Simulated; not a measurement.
# 1T-BiSI under bismuthene, AC: dipole of the cell against applied field, fitted and tested on a withheld row

System: 1T-BiSI under bismuthene, AC, 1 I, 3 Bi and 1 S in the cell. Cell as run: a = 4.188, b = 4.188, c = 26.902 Å, angles 90.0, 90.0, 120.0°, 5 atoms. From the study “Stack of 1T-BiSI under bismuthene, shifted by two thirds of the diagonal in a perpendicular field”.

Method: plane-wave DFT, PBE-D3(BJ), built-in PAW; response to a field along the normal, atoms held. The program's warnings: xc potential rough in thin density. There is no gap over 0.03 eV, with or without the field. The field series itself is without spin-orbit coupling.

Results; the value marked ? is withheld:

```csv
applied field (V/Å),dipole of the cell (e·Å)
-0.2,-0.1754
-0.1,-0.0811
0,?
0.1,0.1077
0.2,0.2021
0.35,0.3439
```

**Question.** Fit the rows given and predict the dipole of the cell at applied field = 0 V/Å.

**Law.** In a weak field the induced dipole is proportional to the field, so the points should lie on a straight line whose intercept is the permanent dipole. In symbols, p = c0 + c1 F, with dipole of the cell in e·Å.

**Fit.** Least squares on 5 rows: the means are 0.07 for F and 0.07944 for the value; the sums about the means are Sxx = 0.198 and Sxy = 0.186941. So c1 = Sxy/Sxx = 0.944146 and c0 = 0.07944 − c1 × 0.07 = 0.01335.

```csv
applied field (V/Å),computed,fit,computed − fit
-0.2,-0.1754,-0.17548,0.00008
-0.1,-0.0811,-0.08106,-0.00004
0.1,0.1077,0.10776,-0.00006
0.2,0.2021,0.20218,-0.00008
0.35,0.3439,0.34380,0.00010
```

The slope, 0.944 e Å²/V, is the response of the cell; times 14.40 eV Å it is a polarisability volume α of 13.6 Å³. Over the cell's area of 15.19 Å², 4πα/A = 11.2 Å, which in a slab model is d (1 − 1/ε).

**Prediction.** At applied field = 0 V/Å the law predicts 0.01335 e·Å. The computed value is 0.0133 e·Å, within one unit of its last digit of the prediction. The row lies between fitted rows, so this is an interpolation. The miss is of the size of the rounding of the printed values.

Wall times in the study that this comes from, which may hold more runs than are used here (PBE-D3(BJ), Bi3SI, 5 atoms, k-mesh 12×12×1, cutoff 420 eV), all on 4 threads of AMD EPYC 9R45 (Zen 5), shared host:

| run | runs | wall time |
| --- | --- | --- |
| SCF, bands and DOS | 2 | 11 s each |
| SCF and bands | 4 | 6.5 to 6.6 s each |

[Logs are printed without paths, hosts, clocks, repeated set-up lines and the standing remarks that a program may print on its own settings, such as how far it seeks lower states.]

[Hosts, paths, dates, database ids (printed as entryN), source tags and the programs' standing remarks are cut or masked in the printed files.]

[Maps of the electrostatic potential energy from the program leave out the sawtooth potential of an applied field or a dipole correction, so their vacuum need not be flat; planar profiles and work functions include it.]
